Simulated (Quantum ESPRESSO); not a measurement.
# ordered Ga(1-x)In(x)P in the cubic cell, stepped through the share x of In, part 3 of 7

Wanted: a table for ordered Ga(1-x)In(x)P in the cubic cell against the share x of In, and what can be fitted to it.

Quantum ESPRESSO 7.5; plane-wave DFT, LDA, GBRV ultrasoft pseudopotentials.

So far. Step 2 (Relaxing cell and ions, 0):  The last row is no step: it is a fresh SCF in the final cell with a new plane-wave basis, +2 meV from the row before.

## 4. Complex band structure, 0

Level of this step: complex band structure by pwcond; plane-wave DFT, LDA, GBRV ultrasoft pseudopotentials (Quantum ESPRESSO).

pwcond with ikind = 0 solves for the decaying states at each energy.

Contents of m0.cbs.in:

```
&inputcond
  outdir = './out'
  prefixl = 'm0.scf'
  band_file = 'm0.cbs'
  ikind = 0
  ewind = 4.0
  epsproj = 1e-05
  nz1 = 7
  energy0 = 3.5
  denergy = -0.1
/
3
  0.00000000 0.00000000 1.00000000
  0.50000000 0.00000000 1.00000000
  0.50000000 0.50000000 1.00000000
46
```

Run with:

```
$ OMP_NUM_THREADS=1 mpirun -n 4 pwcond.x -in m0.cbs.in > m0.cbs.out
```

The log of the run:

```text
[banner, memory and clock lines left out]
Program PWCOND v.7.5 starts

          URL

     ./out/m0.scf.save/

     IMPORTANT: XC functional enforced from input :
     Exchange-correlation= PZ
                           (   1   1   0   0   0   0   0)
     Any further DFT definition will be discarded
     Please, verify this is what you really want

     Check: negative core charge=   -0.000001
     Reading collected, re-writing distributed wavefunctions

===== INPUT FILE containing the left lead =====

     GEOMETRY:

     lattice parameter (alat)  =      10.1861  a.u.
     the volume                =    1056.8747 (a.u.)^3
     the cross section         =     103.7566 (a.u.)^2
     l of the unit cell        =       1.0000 (alat)
     number of atoms/cell      =            8
     number of atomic types    =            2

     crystal axes: (cart. coord. in units of alat)
               a(1) = (  1.0000  0.0000  0.0000 )
               a(2) = (  0.0000  1.0000  0.0000 )
               a(3) = (  0.0000  0.0000  1.0000 )

   Cartesian axes

     site n.     atom                  positions (alat units)
          1        Ga     tau(  1)=(  0.0000  0.0000  1.0000  )
          2        Ga     tau(  2)=(  0.5000  0.5000  1.0000  )
          3        Ga     tau(  3)=(  0.5000  0.0000  0.5000  )
          4        Ga     tau(  4)=(  0.0000  0.5000  0.5000  )
          5        P      tau(  5)=(  0.2500  0.2500  0.2500  )
          6        P      tau(  6)=(  0.7500  0.7500  0.2500  )
          7        P      tau(  7)=(  0.7500  0.2500  0.7500  )
          8        P      tau(  8)=(  0.2500  0.7500  0.7500  )

     nr1s                      =           45
     nr2s                      =           45
     nr3s                      =           45
     nr1sx                     =           45
     nr2sx                     =           45
     nr3sx                     =           45
     nr1                       =           45
     nr2                       =           45
     nr3                       =           45
     nr1x                      =           45
     nr2x                      =           45
     nr3x                      =           45

 _______________________________
  Radii of nonlocal spheres:

     type       ibeta     ang. mom.          radius (alat units)
       Ga         1         0                    0.1789
       Ga         2         0                    0.1789
       Ga         3         1                    0.1789
       Ga         4         1                    0.1789
       Ga         5         2                    0.1789
       Ga         6         2                    0.1789
       P          1         0                    0.1477
       P          2         0                    0.1477
       P          3         1                    0.1477
       P          4         1                    0.1477
       P          5         2                    0.1477
       P          6         2                    0.1477
----- General information -----

----- Complex band structure calculation -----

     nrx                       =           45
     nry                       =           45
     nz1                       =            7

     energy0               =         3.5E+00
     denergy               =        -1.0E-01
     nenergy               =         46
     ecut2d                =         4.0E+01
     ewind                 =         4.0E+00
     epsproj               =         1.0E-05

     number of k_|| points=    3
                       cryst. coord.
        k(    1) = (   0.0000000   0.0000000), wk =   0.3333333
        k(    2) = (   0.5000000   0.0000000), wk =   0.3333333
        k(    3) = (   0.5000000   0.5000000), wk =   0.3333333
----- Information about left lead -----

     nocros                   =           36
     noins                    =          108
     norb                     =          180
     norbf                    =          180
     nrz                      =           45

      iorb      type   ibeta   ang. mom.   m       position (alat)
        1        1       1        0        1   taunew(   1)=(  0.0000  0.0000  0.0000)
        2        1       2        0        1   taunew(   2)=(  0.0000  0.0000  0.0000)
        3        1       3        1        1   taunew(   3)=(  0.0000  0.0000  0.0000)
        4        1       3        1        2   taunew(   4)=(  0.0000  0.0000  0.0000)
        5        1       3        1        3   taunew(   5)=(  0.0000  0.0000  0.0000)
        6        1       4        1        1   taunew(   6)=(  0.0000  0.0000  0.0000)
        7        1       4        1        2   taunew(   7)=(  0.0000  0.0000  0.0000)
        8        1       4        1        3   taunew(   8)=(  0.0000  0.0000  0.0000)
        9        1       5        2        1   taunew(   9)=(  0.0000  0.0000  0.0000)
       10        1       5        2        2   taunew(  10)=(  0.0000  0.0000  0.0000)
       11        1       5        2        3   taunew(  11)=(  0.0000  0.0000  0.0000)
       12        1       5        2        4   taunew(  12)=(  0.0000  0.0000  0.0000)
       13        1       5        2        5   taunew(  13)=(  0.0000  0.0000  0.0000)
       14        1       6        2        1   taunew(  14)=(  0.0000  0.0000  0.0000)
       15        1       6        2        2   taunew(  15)=(  0.0000  0.0000  0.0000)
       16        1       6        2        3   taunew(  16)=(  0.0000  0.0000  0.0000)
       17        1       6        2        4   taunew(  17)=(  0.0000  0.0000  0.0000)
       18        1       6        2        5   taunew(  18)=(  0.0000  0.0000  0.0000)
       19        1       1        0        1   taunew(  19)=(  0.5000  0.5000  0.0000)
       20        1       2        0        1   taunew(  20)=(  0.5000  0.5000  0.0000)
       21        1       3        1        1   taunew(  21)=(  0.5000  0.5000  0.0000)
       22        1       3        1        2   taunew(  22)=(  0.5000  0.5000  0.0000)
       23        1       3        1        3   taunew(  23)=(  0.5000  0.5000  0.0000)
       24        1       4        1        1   taunew(  24)=(  0.5000  0.5000  0.0000)
       25        1       4        1        2   taunew(  25)=(  0.5000  0.5000  0.0000)
       26        1       4        1        3   taunew(  26)=(  0.5000  0.5000  0.0000)
       27        1       5        2        1   taunew(  27)=(  0.5000  0.5000  0.0000)
       28        1       5        2        2   taunew(  28)=(  0.5000  0.5000  0.0000)
       29        1       5        2        3   taunew(  29)=(  0.5000  0.5000  0.0000)
       30        1       5        2        4   taunew(  30)=(  0.5000  0.5000  0.0000)
[...]
116        2       4        1        3   taunew( 116)=(  0.7500  0.2500  0.7500)
      117        2       5        2        1   taunew( 117)=(  0.7500  0.2500  0.7500)
      118        2       5        2        2   taunew( 118)=(  0.7500  0.2500  0.7500)
      119        2       5        2        3   taunew( 119)=(  0.7500  0.2500  0.7500)
      120        2       5        2        4   taunew( 120)=(  0.7500  0.2500  0.7500)
      121        2       5        2        5   taunew( 121)=(  0.7500  0.2500  0.7500)
      122        2       6        2        1   taunew( 122)=(  0.7500  0.2500  0.7500)
      123        2       6        2        2   taunew( 123)=(  0.7500  0.2500  0.7500)
      124        2       6        2        3   taunew( 124)=(  0.7500  0.2500  0.7500)
      125        2       6        2        4   taunew( 125)=(  0.7500  0.2500  0.7500)
      126        2       6        2        5   taunew( 126)=(  0.7500  0.2500  0.7500)
      127        2       1        0        1   taunew( 127)=(  0.2500  0.7500  0.7500)
      128        2       2        0        1   taunew( 128)=(  0.2500  0.7500  0.7500)
      129        2       3        1        1   taunew( 129)=(  0.2500  0.7500  0.7500)
      130        2       3        1        2   taunew( 130)=(  0.2500  0.7500  0.7500)
      131        2       3        1        3   taunew( 131)=(  0.2500  0.7500  0.7500)
      132        2       4        1        1   taunew( 132)=(  0.2500  0.7500  0.7500)
      133        2       4        1        2   taunew( 133)=(  0.2500  0.7500  0.7500)
      134        2       4        1        3   taunew( 134)=(  0.2500  0.7500  0.7500)
      135        2       5        2        1   taunew( 135)=(  0.2500  0.7500  0.7500)
      136        2       5        2        2   taunew( 136)=(  0.2500  0.7500  0.7500)
      137        2       5        2        3   taunew( 137)=(  0.2500  0.7500  0.7500)
      138        2       5        2        4   taunew( 138)=(  0.2500  0.7500  0.7500)
      139        2       5        2        5   taunew( 139)=(  0.2500  0.7500  0.7500)
      140        2       6        2        1   taunew( 140)=(  0.2500  0.7500  0.7500)
      141        2       6        2        2   taunew( 141)=(  0.2500  0.7500  0.7500)
      142        2       6        2        3   taunew( 142)=(  0.2500  0.7500  0.7500)
      143        2       6        2        4   taunew( 143)=(  0.2500  0.7500  0.7500)
      144        2       6        2        5   taunew( 144)=(  0.2500  0.7500  0.7500)
      145        1       1        0        1   taunew( 145)=(  0.0000  0.0000  1.0000)
      146        1       2        0        1   taunew( 146)=(  0.0000  0.0000  1.0000)
      147        1       3        1        1   taunew( 147)=(  0.0000  0.0000  1.0000)
      148        1       3        1        2   taunew( 148)=(  0.0000  0.0000  1.0000)
      149        1       3        1        3   taunew( 149)=(  0.0000  0.0000  1.0000)
      150        1       4        1        1   taunew( 150)=(  0.0000  0.0000  1.0000)
      151        1       4        1        2   taunew( 151)=(  0.0000  0.0000  1.0000)
      152        1       4        1        3   taunew( 152)=(  0.0000  0.0000  1.0000)
      153        1       5        2        1   taunew( 153)=(  0.0000  0.0000  1.0000)
      154        1       5        2        2   taunew( 154)=(  0.0000  0.0000  1.0000)
      155        1       5        2        3   taunew( 155)=(  0.0000  0.0000  1.0000)
      156        1       5        2        4   taunew( 156)=(  0.0000  0.0000  1.0000)
      157        1       5        2        5   taunew( 157)=(  0.0000  0.0000  1.0000)
      158        1       6        2        1   taunew( 158)=(  0.0000  0.0000  1.0000)
      159        1       6        2        2   taunew( 159)=(  0.0000  0.0000  1.0000)
      160        1       6        2        3   taunew( 160)=(  0.0000  0.0000  1.0000)
      161        1       6        2        4   taunew( 161)=(  0.0000  0.0000  1.0000)
      162        1       6        2        5   taunew( 162)=(  0.0000  0.0000  1.0000)
      163        1       1        0        1   taunew( 163)=(  0.5000  0.5000  1.0000)
      164        1       2        0        1   taunew( 164)=(  0.5000  0.5000  1.0000)
      165        1       3        1        1   taunew( 165)=(  0.5000  0.5000  1.0000)
      166        1       3        1        2   taunew( 166)=(  0.5000  0.5000  1.0000)
      167        1       3        1        3   taunew( 167)=(  0.5000  0.5000  1.0000)
      168        1       4        1        1   taunew( 168)=(  0.5000  0.5000  1.0000)
      169        1       4        1        2   taunew( 169)=(  0.5000  0.5000  1.0000)
      170        1       4        1        3   taunew( 170)=(  0.5000  0.5000  1.0000)
      171        1       5        2        1   taunew( 171)=(  0.5000  0.5000  1.0000)
      172        1       5        2        2   taunew( 172)=(  0.5000  0.5000  1.0000)
      173        1       5        2        3   taunew( 173)=(  0.5000  0.5000  1.0000)
      174        1       5        2        4   taunew( 174)=(  0.5000  0.5000  1.0000)
      175        1       5        2        5   taunew( 175)=(  0.5000  0.5000  1.0000)
      176        1       6        2        1   taunew( 176)=(  0.5000  0.5000  1.0000)
      177        1       6        2        2   taunew( 177)=(  0.5000  0.5000  1.0000)
      178        1       6        2        3   taunew( 178)=(  0.5000  0.5000  1.0000)
      179        1       6        2        4   taunew( 179)=(  0.5000  0.5000  1.0000)
      180        1       6        2        5   taunew( 180)=(  0.5000  0.5000  1.0000)
 ngper, shell number =          333          46
 ngper, n2d =          333         333
---  E-Ef =    3.5000000  k =    0.0000000   0.0000000
---  ie =          1  ik =          1
 Nchannels of the left tip =            7
 Right moving states:
   k1(2pi/a)   k2(2pi/a)   E-Ef (eV)
  -0.1526943  -0.0000000   3.5000000
   0.2616370   0.0000000   3.5000000
   0.3264042   0.0000000   3.5000000
   0.3264094   0.0000000   3.5000000
   0.3504555   0.0000000   3.5000000
   0.3504555   0.0000000   3.5000000
   0.4706646   0.0000000   3.5000000
 Left moving states:
   k1(2pi/a)   k2(2pi/a)   E-Ef (eV)
   0.1526943  -0.0000000   3.5000000
  -0.2616370   0.0000000   3.5000000
  -0.3264042   0.0000000   3.5000000
  -0.3264094  -0.0000000   3.5000000
  -0.3504555   0.0000000   3.5000000
  -0.3504555   0.0000000   3.5000000
  -0.4706646   0.0000000   3.5000000

---  E-Ef =    3.4000000  k =    0.0000000   0.0000000
---  ie =          2  ik =          1
 Nchannels of the left tip =            7
 Right moving states:
   k1(2pi/a)   k2(2pi/a)   E-Ef (eV)
  -0.1894096  -0.0000000   3.4000000
   0.2360868   0.0000000   3.4000000
   0.3156750   0.0000000   3.4000000
   0.3156802   0.0000000   3.4000000
   0.3398441   0.0000000   3.4000000
   0.3398441   0.0000000   3.4000000
   0.4512343   0.0000000   3.4000000
 Left moving states:
   k1(2pi/a)   k2(2pi/a)   E-Ef (eV)
   0.1894096  -0.0000000   3.4000000
  -0.2360868   0.0000000   3.4000000
  -0.3156750   0.0000000   3.4000000
  -0.3156802  -0.0000000   3.4000000
  -0.3398441   0.0000000   3.4000000
  -0.3398441   0.0000000   3.4000000
  -0.4512343   0.0000000   3.4000000
[... further energies and points left out ...]
---  E-Ef =   -0.9000000  k =    0.5000000   0.5000000
---  ie =         45  ik =          3
 Nchannels of the left tip =            0
 Right moving states:
   k1(2pi/a)   k2(2pi/a)   E-Ef (eV)
 Left moving states:
   k1(2pi/a)   k2(2pi/a)   E-Ef (eV)

---  E-Ef =   -1.0000000  k =    0.5000000   0.5000000
---  ie =         46  ik =          3
 Nchannels of the left tip =            0
 Right moving states:
   k1(2pi/a)   k2(2pi/a)   E-Ef (eV)
 Left moving states:
   k1(2pi/a)   k2(2pi/a)   E-Ef (eV)

Note: The following floating-point exceptions are signalling: IEEE_UNDERFLOW_FLAG
Note: The following floating-point exceptions are signalling: IEEE_UNDERFLOW_FLAG
Note: The following floating-point exceptions are signalling: IEEE_UNDERFLOW_FLAG
Note: The following floating-point exceptions are signalling: IEEE_UNDERFLOW_FLAG
```

It took 23 min on 4 MPI ranks of Arm Neoverse V1, shared host; peak memory 0.66 GiB.

K across = (0, 0) in the cell's reciprocal vectors; values within 0.0025 1/Å of each other count once, columns are sorted by size at each energy, a dash where no further value was kept. Table of Im kz of the slowest decaying states by energy, zero at the highest filled level of the SCF mesh:

| energy (eV) | decay 1 (Å⁻¹) | decay 2 (Å⁻¹) | decay 3 (Å⁻¹) |
| --- | --- | --- | --- |
| -1.00 | 0.295 | 0.764 | 1.58 |
| -0.90 | 0.294 | 0.747 | 1.57 |
| -0.80 | 0.293 | 0.731 | 1.56 |
| -0.60 | 0.288 | 0.293 | 0.696 |
| -0.50 | 0.285 | 0.291 | 0.679 |
| -0.40 | 0.282 | 0.288 | 0.66 |
| -0.30 | 0.278 | 0.285 | 0.642 |
| -0.10 | 0.268 | 0.277 | 0.603 |
| 0.00 | 0.007 | 0.262 | 0.273 |
| 0.10 | 0.053 | 0.095 | 0.256 |
| 0.20 | 0.072 | 0.132 | 0.249 |
| 0.30 | 0.086 | 0.158 | 0.241 |
| 0.50 | 0.103 | 0.196 | 0.223 |
| 0.60 | 0.109 | 0.21 | 0.232 |
| 0.70 | 0.113 | 0.201 | 0.222 |
| 0.80 | 0.116 | 0.189 | 0.213 |
| 0.90 | 0.117 | 0.174 | 0.202 |
| 1.10 | 0.115 | 0.14 | 0.176 |
| 1.20 | 0.113 | 0.118 | 0.16 |
| 1.30 | 0.09 | 0.108 | 0.142 |
| 1.40 | 0.044 | 0.102 | 0.121 |
| 1.60 | 0.051 | 0.084 | 0.272 |
| 1.70 | 0.069 | 0.273 | 1.38 |
| 1.80 | 0.047 | 0.273 | 1.37 |
| 1.90 | 0.272 | 1.37 | 1.62 |
| 2.00 | 0.271 | 1.36 | 1.61 |
| 2.20 | 0.266 | 1.34 | 1.58 |
| 2.30 | 0.262 | 1.33 | 1.57 |
| 2.40 | 0.257 | 1.33 | 1.56 |
| 2.50 | 0.252 | 1.32 | 1.55 |
| 2.60 | 0.246 | 1.31 | 1.54 |
| 2.80 | 0.232 | 1.29 | 1.52 |
| 2.90 | 0.223 | 1.29 | 1.51 |
| 3.00 | 0.028 | 0.213 | 1.28 |
| 3.10 | 0.043 | 0.201 | 1.27 |
| 3.30 | 0.034 | 0.173 | 1.25 |
| 3.40 | 0.156 | 1.24 | 1.45 |
| 3.50 | 0.136 | 1.24 | 1.44 |

K across = (1/2, 0) in the cell's reciprocal vectors; values within 0.0025 1/Å of each other count once, columns are sorted by size at each energy, a dash where no further value was kept. The Im kz of the slowest decaying states by energy, zero at the highest filled level of the SCF mesh:

| energy (eV) | decay 1 (Å⁻¹) | decay 2 (Å⁻¹) | decay 3 (Å⁻¹) |
| --- | --- | --- | --- |
| -1.00 | 0.136 | 0.212 | 0.713 |
| -0.90 | 0.171 | 0.22 | 0.7 |
| -0.80 | 0.198 | 0.226 | 0.687 |
| -0.60 | 0.237 | 0.663 | 1.33 |
| -0.50 | 0.24 | 0.253 | 0.652 |
| -0.40 | 0.243 | 0.266 | 0.641 |
| -0.30 | 0.245 | 0.278 | 0.63 |
| -0.10 | 0.247 | 0.295 | 0.61 |
| 0.00 | 0.247 | 0.302 | 0.6 |
| 0.10 | 0.246 | 0.308 | 0.59 |
| 0.20 | 0.245 | 0.313 | 0.581 |
| 0.30 | 0.243 | 0.317 | 0.572 |
| 0.50 | 0.237 | 0.322 | 0.554 |
| 0.60 | 0.232 | 0.323 | 0.545 |
| 0.70 | 0.228 | 0.323 | 0.536 |
| 0.80 | 0.222 | 0.323 | 0.527 |
| 0.90 | 0.216 | 0.322 | 0.519 |
| 1.10 | 0.201 | 0.318 | 0.501 |
| 1.20 | 0.192 | 0.315 | 0.492 |
| 1.30 | 0.182 | 0.311 | 0.483 |
| 1.40 | 0.171 | 0.307 | 0.474 |
| 1.60 | 0.143 | 0.296 | 0.455 |
| 1.70 | 0.126 | 0.29 | 0.445 |
| 1.80 | 0.105 | 0.282 | 0.435 |
| 1.90 | 0.076 | 0.274 | 0.425 |
| 2.00 | 0.02 | 0.265 | 0.414 |
| 2.20 | 0.244 | 0.391 | 0.975 |
| 2.30 | 0.232 | 0.379 | 0.96 |
| 2.40 | 0.219 | 0.367 | 0.944 |
| 2.50 | 0.203 | 0.354 | 0.929 |
| 2.60 | 0.186 | 0.34 | 0.913 |
| 2.80 | 0.14 | 0.309 | 0.88 |
| 2.90 | 0.109 | 0.292 | 0.863 |
| 3.00 | 0.059 | 0.274 | 0.846 |
| 3.10 | 0.254 | 0.828 | 1.34 |
| 3.30 | 0.205 | 0.792 | 1.32 |
| 3.40 | 0.174 | 0.772 | 1.31 |
| 3.50 | 0.135 | 0.753 | 1.30 |

K across = (1/2, 1/2) in the cell's reciprocal vectors; values within 0.0025 1/Å of each other count once, columns are sorted by size at each energy, a dash where no further value was kept. Im kz of the slowest decaying states against energy, zero at the highest filled level of the SCF mesh:

| energy (eV) | decay 1 (Å⁻¹) | decay 2 (Å⁻¹) | decay 3 (Å⁻¹) |
| --- | --- | --- | --- |
| -1.00 | 0.088 | 0.401 | 1.07 |
| -0.90 | 0.108 | 0.461 | 1.05 |
| -0.80 | 0.123 | 0.502 | 1.04 |
| -0.60 | 0.145 | 0.556 | 1.02 |
| -0.50 | 0.154 | 0.574 | 1.00 |
| -0.40 | 0.161 | 0.588 | 0.991 |
| -0.30 | 0.166 | 0.6 | 0.978 |
| -0.10 | 0.174 | 0.617 | 0.951 |
| 0.00 | 0.177 | 0.623 | 0.938 |
| 0.10 | 0.179 | 0.627 | 0.925 |
| 0.20 | 0.18 | 0.631 | 0.911 |
| 0.30 | 0.179 | 0.633 | 0.897 |
| 0.50 | 0.176 | 0.635 | 0.869 |
| 0.60 | 0.173 | 0.635 | 0.855 |
| 0.70 | 0.169 | 0.634 | 0.841 |
| 0.80 | 0.164 | 0.633 | 0.826 |
| 0.90 | 0.158 | 0.631 | 0.812 |
| 1.10 | 0.14 | 0.625 | 0.781 |
| 1.20 | 0.129 | 0.621 | 0.766 |
| 1.30 | 0.114 | 0.617 | 0.75 |
| 1.40 | 0.095 | 0.613 | 0.734 |
| 1.60 | 0.602 | 0.701 | 1.71 |
| 1.70 | 0.596 | 0.684 | 1.71 |
| 1.80 | 0.59 | 0.666 | 1.70 |
| 1.90 | 0.583 | 0.648 | 1.69 |
| 2.00 | 0.576 | 0.629 | 1.68 |
| 2.20 | 0.56 | 0.59 | 1.66 |
| 2.30 | 0.552 | 0.569 | 1.66 |
| 2.40 | 0.543 | 0.547 | 1.65 |
| 2.50 | 0.524 | 0.533 | 1.64 |
| 2.60 | 0.499 | 0.523 | 1.63 |
| 2.80 | 0.442 | 0.502 | 1.61 |
| 2.90 | 0.408 | 0.491 | 1.60 |
| 3.00 | 0.367 | 0.479 | 1.59 |
| 3.10 | 0.056 | 0.308 | 0.466 |
| 3.30 | 0.234 | 0.439 | 1.57 |
| 3.40 | 0.239 | 0.424 | 1.56 |
| 3.50 | 0.24 | 0.408 | 1.55 |

(Part 3 of 7 ends here.)

[Logs are printed without paths, hosts, clocks, repeated set-up lines and the standing remarks that a program may print on its own settings, such as how far it seeks lower states.]

[Hosts, paths, dates, database ids (printed as entryN), source tags and the programs' standing remarks are cut or masked in the printed files.]

[Maps of the electrostatic potential energy from the unnamed code leave out the sawtooth potential of an applied field or a dipole correction, so their vacuum need not be flat; planar profiles and work functions include it.]
